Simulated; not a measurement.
# H-type MoS2 bilayer (3R stacking) in a perpendicular field, part 3 of 4

Aim: how the H-type MoS2 bilayer (3R stacking) screens a field along its normal, and what the field does to its bands. A positive field points along +c.

Plane-wave DFT, PBEsol-D3(BJ), built-in PAW (set soft_1); PAW set soft_1 (the session's first sound run).

So far, gap along the path (eV): step 3 (single point, field 0) 0.984; step 4 (field 0.1 V/Å) 0.993; step 5 (field -0.1 V/Å) 0.970; step 6 (field 0.5 V/Å) 0.981; step 7 (field -0.3 V/Å) 0.930.

## Step 9: Field on, atoms free, field 0.1 V/Å

This step: plane-wave DFT, PBEsol-D3(BJ), built-in PAW (set soft_1); PAW set soft_1.

Now the atoms may follow the field. A weak field makes forces of meV/Å to tens of meV/Å, so the force tolerance is set well below the usual one.

Input file input.yaml:

```yaml
crystal:
  lattice:
    - [3.1161008101, 0.0, 0.0]
    - [-1.5580504051, 2.6986224623, 0.0]
    - [0.0, 0.0, 26.9363423753]
  atoms:
    - { symbol: S, position: [0.3333333333, 0.6666666667, 0.3341210872] }
    - { symbol: Mo, position: [0.0, 0.0, 0.3921934622] }
    - { symbol: S, position: [0.3333333333, 0.6666666667, 0.4500948978] }
    - { symbol: S, position: [0.6666666667, 0.3333333333, 0.5498816983] }
    - { symbol: Mo, position: [0.3333333333, 0.6666666667, 0.6078650402] }
    - { symbol: S, position: [0.6666666667, 0.3333333333, 0.6658789128] }
kpoints:
  mp_grid: { grid: [12, 12, 1] }
hamiltonian:
  xc: pbesol
  dispersion: d3bj
  pseudopotentials: { kind: paw, paw: { folder: soft_1 }, xc_functional: pbe }
scf:
  occupations: { method: fermi_dirac, width: 0.02585 }
  convergence: { dr2_threshold: 1.0e-10 }
efield:
  axis: 3
  dipole_correction: true
  ramp_position: 0.9443
  ramp_width: 0.1114
  amplitude: 0.1
relax:
  f_tol: 0.001
  max_steps: 60
output:
  write_potential: true
  write_density: true
  volumetric_format: npy
```

Run with:

```sh
$ dft run input.yaml --threads 4 --pin off --max-ram 6144MiB --backend cpu --events-out ev --progress --plain --runs-dir out
```

Numbers of over 12 decimals in the logs are rounded to 6 here.

What it wrote:

```text
[...]
Crystal: 6 atoms, lattice volume = 226.513 Å³
Basis set: ecut = 420 eV, 4399 PW (Γ), exchange–correlation on 48×48×384 points (8 copies of the dense FFT grid, shifted against one another)
Bands: 32, of which v1, the nominal top of the filled ones, is band 26 counted from 1 (25 counted from 0)
Symmetry: 6 space group operations
[...]
k-points: 19 of 144 (time reversal used)
[...]
SCF iter   1: F=—  HF=-13345.003425 eV  |F-HF|=—  |Δ(HF+E_count)|=         —  Δρ=5.83e-2  dr2=1.10e1  ethr=3.10e-3  p=0.052 e·Å  D=4.16e-2 V/Å  ΔV_dip=-1.12 eV  dr2_dipole=1.57e-6  V_vac-E_F(+/−)=5.83/4.63 eV  ⟨swp⟩=13.3  Hψ=4184  notcnv=0
[...]
SCF iter  16: F=-13342.267878 eV  HF=-13342.267878 eV  |F-HF|=2.18e-11  |Δ(HF+E_count)|=  2.55e-11  Δρ=4.38e-8  dr2=1.58e-11  ethr=1.00e-12  p=0.053 e·Å  D=4.26e-2 V/Å  ΔV_dip=-1.15 eV  dr2_dipole=4.48e-13  V_vac-E_F(+/−)=5.30/4.12 eV  ⟨swp⟩=7.0  Hψ=3675  notcnv=0
SCF 1 converged in 16 iterations: F = -13342.267878 eV  dr2 = 1.58e-11
[...]
relax step   1: F+E_penalty+E_count = -13342.26787772 eV  Δ(F+E_penalty+E_count) = +0.000e0 eV  max|allowed force component| = 1.064e-2 eV/Å  Δτ_max = 0.0000 Å  (16 SCF iters, accepted)
[...]
SCF iter   9: F=-13342.267879 eV  HF=-13342.267879 eV  |F-HF|=1.46e-11  |Δ(HF+E_count)|=  5.64e-11  Δρ=6.16e-8  dr2=1.80e-11  ethr=1.00e-12  p=0.053 e·Å  D=4.27e-2 V/Å  ΔV_dip=-1.15 eV  dr2_dipole=1.54e-12  V_vac-E_F(+/−)=5.30/4.12 eV  ⟨swp⟩=7.1  Hψ=3888  notcnv=0
SCF 2 converged in 9 iterations: F = -13342.267879 eV  dr2 = 1.80e-11
relax step   2: F+E_penalty+E_count = -13342.26787931 eV  Δ(F+E_penalty+E_count) = -1.590e-6 eV  max|allowed force component| = 2.945e-3 eV/Å  Δτ_max = 0.0020 Å  (9 SCF iters, accepted)
SCF iter   1: F=—  HF=-13342.267885 eV  |F-HF|=—  |Δ(HF+E_count)|=         —  Δρ=1.02e-4  dr2=1.72e-5  ethr=3.41e-7  p=0.053 e·Å  D=4.27e-2 V/Å  ΔV_dip=-1.15 eV  dr2_dipole=4.23e-8  V_vac-E_F(+/−)=5.30/4.12 eV  ⟨swp⟩=2.4  Hψ=1275  notcnv=0  defer=23
[...]
SCF iter   9: F=-13342.267881 eV  HF=-13342.267881 eV  |F-HF|=5.09e-11  |Δ(HF+E_count)|=  2.91e-11  Δρ=3.76e-8  dr2=7.76e-12  ethr=1.00e-12  p=0.053 e·Å  D=4.26e-2 V/Å  ΔV_dip=-1.15 eV  dr2_dipole=1.60e-14  V_vac-E_F(+/−)=5.30/4.12 eV  ⟨swp⟩=7.1  Hψ=3595  notcnv=0
SCF 3 converged in 9 iterations: F = -13342.267881 eV  dr2 = 7.76e-12
relax step   3: F+E_penalty+E_count = -13342.26788144 eV  Δ(F+E_penalty+E_count) = -2.128e-6 eV  max|allowed force component| = 3.207e-4 eV/Å  Δτ_max = 0.0011 Å  (9 SCF iters, accepted)
[...]
the band table was solved once a step of the walk had ended and its energy, with any forces and stress, was formed, with the checks that follow a solve (3426 applications of the Hamiltonian). They found nothing against the state; the energy, forces and stress were not computed again (output.eigenvalues in the input reference)
[...]
SCF converged after 9 iterations
Free energy (F): -13342.267881 eV
[...]
Internal energy: -13342.267881 eV  (E = F + TS)
E sigma→0 (E₀):  -13342.267881 eV
Fermi energy:    2.857403 eV
Dipole field:    D = 0.042632 V/Å  (p = 0.053367 e·Å, saw-weighted, corrected)
Work function:   not extracted (applied field tilts the vacuum); planar V_es + V_field profile in the machine report
[...]
--- Forces (eV/Å), atoms counted from 1 ---
  atom   1  S      0.00000000     0.00000000     0.00009782
  atom   2  Mo    -0.00000000     0.00000000    -0.00019342
  atom   3  S      0.00000000     0.00000000     0.00003498
  atom   4  S      0.00000000     0.00000000     0.00020203
  atom   5  Mo    -0.00000000     0.00000000    -0.00032076
  atom   6  S      0.00000000     0.00000000     0.00017904
  max |Σ_I F_I| component: 3.19e-7 eV/Å
--- Band table (eV; the first three rows and the last of 19) ---
  k-point 0: bands = [... 22 lower, 0.2471, 0.4067, 1.2859, 2.3792, 4.5031, 4.5031, 4.6298, 4.6298, ... 2 higher]
  k-point 1: bands = [... 22 lower, 0.3330, 0.7589, 1.2814, 2.1811, 4.4163, 4.4716, 4.5444, 4.5647, ... 2 higher]
  k-point 2: bands = [... 22 lower, 0.3196, 0.8104, 1.1567, 1.5940, 3.9385, 4.1987, 4.2989, 4.3744, ... 2 higher]
  k-point 18: bands = [... 22 lower, -0.6612, -0.4487, 1.6238, 1.6933, 3.5257, 3.5658, 4.5697, 4.5760, ... 2 higher]
--- Relaxed structure (3 steps of the walk, 3 accepted, 0 SCFs on fresh bases) ---
  F+E_penalty+E_count = -13342.26788144 eV   max|allowed force component| = 3.207e-4 eV/Å
  atoms:
    - { symbol: S, position: [0.333333, 0.666667, 0.334147] }
    - { symbol: Mo, position: [-1.8503717076816678e-17, -2.468297628751268e-17, 0.392211] }
    - { symbol: S, position: [0.333333, 0.666667, 0.450125] }
    - { symbol: S, position: [0.666667, 0.333333, 0.549862] }
    - { symbol: Mo, position: [0.333333, 0.666667, 0.607833] }
    - { symbol: S, position: [0.666667, 0.333333, 0.665857] }
```

Run time: 8.4 s. Hardware: 4 threads of Intel Xeon Platinum 8375C at 2.90GHz (Ice Lake), shared host; peak memory 0.58 GiB; 32 s of CPU time.

No atom moved by 0.005 Å in the relaxation.

Numbers from this step:

```yaml
gap_on_the_k_mesh: 1.004 eV
dipole_along_the_normal: 0.05337 e·Å
```

The relaxation took 3 steps and lowered the energy by 3.7e-6 eV; the largest force on the free atoms ends at 3.2e-4 eV/Å.

The dipole is 0.0534 e·Å, 0.0479 e·Å from its value without field, and the gap on the mesh 1.004 eV.

## Step 10: Relaxing in the field, field -0.1 V/Å

The opposite sign, again from the field-free geometry; the difference of the two cancels what relaxes without a field.

input.yaml, as its differences from that of step 9:

```diff
@@ -26,3 +26,3 @@
   ramp_width: 0.1114
-  amplitude: 0.1
+  amplitude: -0.1
 relax:
```

What it wrote:

```text
[...]
Crystal: 6 atoms, lattice volume = 226.513 Å³
Basis set: ecut = 420 eV, 4399 PW (Γ), exchange–correlation on 48×48×384 points (8 copies of the dense FFT grid, shifted against one another)
Bands: 32, of which v1, the nominal top of the filled ones, is band 26 counted from 1 (25 counted from 0)
Symmetry: 6 space group operations
[...]
k-points: 19 of 144 (time reversal used)
[...]
F+E_penalty+E_count = -13342.26679496 eV   max|allowed force component| = 1.301e-4 eV/Å
  atoms:
    - { symbol: S, position: [0.333333, 0.666667, 0.334101] }
[...]
- { symbol: S, position: [0.333333, 0.666667, 0.450073] }
    - { symbol: S, position: [0.666667, 0.333333, 0.549892] }
    - { symbol: Mo, position: [0.333333, 0.666667, 0.607891] }
    - { symbol: S, position: [0.666667, 0.333333, 0.665894] }
[key lines of the parts left out:]
SCF converged after 9 iterations
Free energy (F): -13342.266795 eV
Fermi energy:    2.847375 eV
Dipole field:    D = -0.033957 V/Å  (p = -0.042507 e·Å, saw-weighted, corrected)
```

It took 8.9 s on 4 threads; peak memory 0.57 GiB.

Hardly anything moved in the relaxation; the energy changed by under 0.2 meV an atom.

Numbers from this step:

```yaml
gap_on_the_k_mesh: 0.9790 eV
dipole_along_the_normal: -0.04251 e·Å
```

The relaxation took 3 steps and lowered the energy by 3.8e-6 eV; the largest force on the free atoms ends at 1.3e-4 eV/Å.

The dipole is -0.0425 e·Å, -0.0479 e·Å from its value without field, and the gap on the mesh 0.979 eV.

## Step 11: Response, atoms relaxed

This step: plane-wave DFT, PBEsol-D3(BJ), built-in PAW (set soft_1); response to a field along the normal, atoms relaxed; PAW set soft_1.

The same analysis on the two relaxed runs holds the ionic part too; their mesh is coarser, so small differences from the held value can come from that.

Numbers from this step:

* equivalent conductor thickness p/(ε₀AE): 10.32 Å
* distance between the outer atoms: 8.937 Å

Table of dipole of the cell by applied field:

```
applied field (V/Å)  dipole of the cell (e·Å)
            -0.1000                   -0.0425
             0.1000                    0.0534
```

Local field over the applied field, running mean. From the potentials at -0.1 and 0.1 V/Å; running mean over 2.5 Å. Table of local field over applied field by z:

| z (Å) | local field over applied field |
| --- | --- |
| 4.5 | 0.999 |
| 5.0 | 0.997 |
| 5.5 | 0.991 |
| 6.0 | 0.973 |
| 6.5 | 0.931 |
| 7.0 | 0.860 |
| 7.5 | 0.685 |
| 8.0 | 0.476 |
| 8.5 | 0.306 |
| 9.0 | 0.183 |
| 9.5 | 0.0298 |
| 10.0 | 0.0194 |
| 10.5 | 0.0729 |
| 11.0 | 0.0352 |
| 11.5 | -0.0170 |
| 12.0 | 0.0943 |
| 12.5 | 0.145 |
| 13.0 | 0.132 |
| 13.5 | 0.202 |
| 14.0 | 0.233 |
| 14.5 | 0.0907 |
| 15.0 | 0.0775 |
| 15.5 | 0.148 |
| 16.0 | 0.0735 |
| 16.5 | 0.0417 |
| 17.0 | 0.144 |
| 17.5 | 0.144 |
| 18.0 | 0.130 |
| 18.5 | 0.310 |
| 19.0 | 0.510 |
| 19.5 | 0.660 |
| 20.0 | 0.807 |
| 20.5 | 0.926 |
| 21.0 | 0.974 |
| 21.5 | 0.991 |
| 22.0 | 0.997 |
| 22.5 | 0.999 |

The induced electron density oscillates, so the rows of the table below give means over windows of 1 Å about each position, cut where the curve ends. Its maxima inside the range that stand out by 2 % of the span (Å: e/Å³ per V/Å): 7.7: 0.00210, 9.5: 0.00140, 10.9: 0.00507, 12.8: 0.00221, 14.0: 0.00379, 16.0: 0.0127, 17.4: -0.00135, 18.1: -0.00160. Its minima: 8.4: -5.8e-4, 10.1: -0.00530, 11.6: -0.00154, 13.3: 0.00122, 14.6: 0.00140, 16.8: -0.0125, 17.8: -0.00244, 18.8: -0.00594.

Electrons, planar mean, per unit field. Table of induced electron density by z; means over each step:

z (Å), induced electron density (e/Å³ per V/Å) and a bar from the least value:
```
        5     0.0000 ###############
        6     0.0001 ################
        7     0.0010 #################
        8     0.0011 ##################
        9     0.0004 ################
       10    -0.0024 ##########
       11     0.0023 ####################
       12    -0.0004 ##############
       13     0.0016 ###################
       14     0.0029 #####################
       15     0.0019 ###################
       16     0.0068 ##############################
       17    -0.0070 
       18    -0.0024 ##########
       19    -0.0047 #####
       20    -0.0011 #############
       21    -0.0001 ###############
       22     0.0000 ###############
```

The induced dipole is that of a conductor 10.32 Å thick.

## Step 12: Same geometry, cutoff 420 eV, functional LDA

This step: plane-wave DFT, LDA, built-in PAW (set soft_1); PAW set soft_1.

The geometry is kept and the functional is LDA; other changes against the main runs: SCF threshold 1.0e-10 → 1.0e-09 eV, k-mesh 18×18×1 → 6×6×1 and no dispersion term, which doesn't act on the electrons.

input.yaml, the sections that differ from step 10:

```yaml
kpoints:
  mp_grid: { grid: [6, 6, 1] }
hamiltonian:
  xc: lda
  pseudopotentials: { kind: paw, paw: { folder: soft_1 }, xc_functional: pbe }
scf:
  occupations: { method: fermi_dirac, width: 0.02585 }
  convergence: { dr2_threshold: 1.0e-09 }
efield:
  axis: 3
  dipole_correction: true
  ramp_position: 0.9443
  ramp_width: 0.1114
  amplitude: 0.1
# crystal, output: as in step 10
# relax: removed
```

What it wrote:

```text
[...]
Crystal: 6 atoms, lattice volume = 226.513 Å³
Basis set: ecut = 420 eV, 4399 PW (Γ)
Bands: 32, of which v1, the nominal top of the filled ones, is band 26 counted from 1 (25 counted from 0)
Symmetry: 6 space group operations
[...]
k-points: 7 of 36 (time reversal used)
[...]
SCF iter   1: F=—  HF=-13172.515628 eV  |F-HF|=—  |Δ(HF+E_count)|=         —  Δρ=5.84e-2  dr2=1.11e1  ethr=3.10e-3  p=0.052 e·Å  D=4.16e-2 V/Å  ΔV_dip=-1.12 eV  dr2_dipole=3.42e-6  V_vac-E_F(+/−)=6.01/4.81 eV  ⟨swp⟩=12.4  Hψ=1517  notcnv=0
[...]
SCF iter  14: F=-13169.706739 eV  HF=-13169.706739 eV  |F-HF|=1.62e-10  |Δ(HF+E_count)|=  1.49e-10  Δρ=1.40e-7  dr2=2.19e-10  ethr=1.92e-12  p=0.053 e·Å  D=4.27e-2 V/Å  ΔV_dip=-1.15 eV  dr2_dipole=2.05e-11  V_vac-E_F(+/−)=5.50/4.33 eV  ⟨swp⟩=12.4  Hψ=765  notcnv=0
SCF 1 converged in 14 iterations: F = -13169.706739 eV  dr2 = 2.19e-10
[...]
SCF converged after 14 iterations
Free energy (F): -13169.706739 eV
[...]
Internal energy: -13169.706739 eV  (E = F + TS)
E sigma→0 (E₀):  -13169.706739 eV
Fermi energy:    2.674132 eV
Dipole field:    D = 0.042684 V/Å  (p = 0.053431 e·Å, saw-weighted, corrected)
Work function:   not extracted (applied field tilts the vacuum); planar V_es + V_field profile in the machine report
[...]
--- Band table (eV; the first three rows and the last of 7) ---
  k-point 0: bands = [... 22 lower, 0.0716, 0.2292, 1.1028, 2.2056, 4.3184, 4.3184, 4.4467, 4.4467, ... 2 higher]
  k-point 1: bands = [... 22 lower, 0.1535, 0.6449, 0.9823, 1.4238, 3.7445, 4.0026, 4.1147, 4.1806, ... 2 higher]
  k-point 2: bands = [... 22 lower, 0.1675, 0.2970, 0.3591, 0.5199, 3.6667, 3.7576, 3.9245, 4.1304, ... 2 higher]
  k-point 6: bands = [... 22 lower, -0.8166, -0.6051, 1.4432, 1.5127, 3.3406, 3.3799, 4.3720, 4.3817, ... 2 higher]
```

The job ended after 1.9 s (4 threads; peak memory 0.5 GiB; 6.4 s of CPU time).

Numbers from this step:

* dipole along the normal: 0.05343 e·Å

The dipole is 0.0534 e·Å.

## Step 13: Same geometry, cutoff 420 eV, functional LDA (run 2)

The same run in the opposite field.

input.yaml, as its differences from that of step 12:

```diff
@@ -25,3 +25,3 @@
   ramp_width: 0.1114
-  amplitude: 0.1
+  amplitude: -0.1
 output:
```

What it wrote:

```text
[...]
Crystal: 6 atoms, lattice volume = 226.513 Å³
Basis set: ecut = 420 eV, 4399 PW (Γ)
Bands: 32, of which v1, the nominal top of the filled ones, is band 26 counted from 1 (25 counted from 0)
Symmetry: 6 space group operations
[...]
k-points: 7 of 36 (time reversal used)
[...]
k-point 0: bands = [... 22 lower, 0.1316, 0.2297, 1.1016, 2.2103, 4.2886, 4.2886, 4.4465, 4.4465, ... 2 higher]
  k-point 1: bands = [... 22 lower, 0.1415, 0.6474, 0.9794, 1.4360, 3.7238, 4.0022, 4.0880, 4.1862, ... 2 higher]
  k-point 2: bands = [... 22 lower, 0.1271, 0.3109, 0.3374, 0.5618, 3.6489, 3.7236, 3.9583, 4.1496, ... 2 higher]
  k-point 6: bands = [... 22 lower, -0.8805, -0.5582, 1.3798, 1.5753, 3.2775, 3.4425, 4.3083, 4.4215, ... 2 higher]
[key lines of the parts left out:]
SCF converged after 14 iterations
Free energy (F): -13169.705650 eV
Fermi energy:    2.665251 eV
Dipole field:    D = -0.033989 V/Å  (p = -0.042547 e·Å, saw-weighted, corrected)
```

Run time: 1.9 s. Hardware: 4 threads; peak memory 0.49 GiB; 6.5 s of CPU time.

The dipole is -0.0425 e·Å.

## Step 14: Response at this level

This step: plane-wave DFT, LDA, built-in PAW (set soft_1); response to a field along the normal, atoms held; PAW set soft_1.

The two signs of the field give the slope at this level.

This step gave:

```yaml
equivalent_conductor_thickness_p_eps_0ae: 10.33 Å
distance_between_the_outer_atoms: 8.936 Å
```

The induced dipole is that of a conductor 10.33 Å thick.

## Step 15: Same geometry, cutoff 420 eV, functional PBE

This step: plane-wave DFT, PBE, built-in PAW (set soft_1); PAW set soft_1.

The geometry is kept and the functional is PBE; other changes against the main runs: SCF threshold 1.0e-10 → 1.0e-09 eV, k-mesh 18×18×1 → 6×6×1 and no dispersion term, which doesn't act on the electrons.

input.yaml, as its differences from that of step 13:

```diff
@@ -15,4 +15,4 @@
 hamiltonian:
-  xc: lda
-  pseudopotentials: { kind: paw, paw: { folder: soft_1 }, xc_functional: pbe }
+  xc: pbe
+  pseudopotentials: { kind: paw, paw: { folder: soft_1 } }
 scf:
@@ -25,3 +25,3 @@
   ramp_width: 0.1114
-  amplitude: -0.1
+  amplitude: 0.1
 output:
```

What it wrote:

```text
[...]
Crystal: 6 atoms, lattice volume = 226.513 Å³
Basis set: ecut = 420 eV, 4399 PW (Γ)
Bands: 32, of which v1, the nominal top of the filled ones, is band 26 counted from 1 (25 counted from 0)
Symmetry: 6 space group operations
[...]
k-points: 7 of 36 (time reversal used)
[...]
k-point 0: bands = [... 22 lower, 0.2989, 0.4596, 1.3562, 2.4199, 4.5576, 4.5576, 4.6849, 4.6849, ... 2 higher]
  k-point 1: bands = [... 22 lower, 0.3764, 0.8573, 1.2245, 1.6451, 4.0025, 4.2603, 4.3492, 4.4485, ... 2 higher]
  k-point 2: bands = [... 22 lower, 0.3843, 0.5107, 0.6087, 0.7573, 3.9353, 4.0018, 4.1630, 4.3871, ... 2 higher]
  k-point 6: bands = [... 22 lower, -0.6131, -0.4090, 1.6952, 1.7560, 3.5928, 3.6259, 4.6634, 4.6702, ... 2 higher]
[key lines of the parts left out:]
SCF converged after 13 iterations
Free energy (F): -13525.455531 eV
Fermi energy:    2.918530 eV
Dipole field:    D = 0.042340 V/Å  (p = 0.053001 e·Å, saw-weighted, corrected)
```

Elapsed: 1.9 s, on 4 threads; peak memory 0.51 GiB.

The dipole is 0.0530 e·Å.

## Step 16: Same geometry, cutoff 420 eV, functional PBE (run 2)

The same run in the opposite field.

input.yaml, as its differences from that of step 15:

```diff
@@ -25,3 +25,3 @@
   ramp_width: 0.1114
-  amplitude: 0.1
+  amplitude: -0.1
 output:
```

What it wrote:

```text
[...]
Crystal: 6 atoms, lattice volume = 226.513 Å³
Basis set: ecut = 420 eV, 4399 PW (Γ)
Bands: 32, of which v1, the nominal top of the filled ones, is band 26 counted from 1 (25 counted from 0)
Symmetry: 6 space group operations
[...]
k-points: 7 of 36 (time reversal used)
[...]
k-point 0: bands = [... 22 lower, 0.3605, 0.4607, 1.3544, 2.4250, 4.5277, 4.5277, 4.6820, 4.6820, ... 2 higher]
  k-point 1: bands = [... 22 lower, 0.3639, 0.8623, 1.2187, 1.6583, 3.9816, 4.2625, 4.3219, 4.4506, ... 2 higher]
  k-point 2: bands = [... 22 lower, 0.3434, 0.5517, 0.5582, 0.8017, 3.9174, 3.9670, 4.1977, 4.4065, ... 2 higher]
  k-point 6: bands = [... 22 lower, -0.6791, -0.3611, 1.6295, 1.8211, 3.5273, 3.6911, 4.6041, 4.7039, ... 2 higher]
[key lines of the parts left out:]
SCF converged after 14 iterations
Free energy (F): -13525.454486 eV
Fermi energy:    2.909497 eV
Dipole field:    D = -0.033992 V/Å  (p = -0.042550 e·Å, saw-weighted, corrected)
```

It took 1.8 s on 4 threads; peak memory 0.51 GiB.

The dipole is -0.0426 e·Å.

## Step 17: Response at this level

This step: plane-wave DFT, PBE, built-in PAW (set soft_1); response to a field along the normal, atoms held; PAW set soft_1.

The induced dipole is that of a conductor 10.28 Å thick.

(Continued in part 4 of 4.)

[Logs are printed without paths, hosts, clocks, repeated set-up lines and the standing remarks that a program may print on its own settings, such as how far it seeks lower states.]

[Hosts, paths, dates, database ids (printed as entryN), source tags and the programs' standing remarks are cut or masked in the printed files.]

[Maps of the electrostatic potential energy from the program leave out the sawtooth potential of an applied field or a dipole correction, so their vacuum need not be flat; planar profiles and work functions include it.]
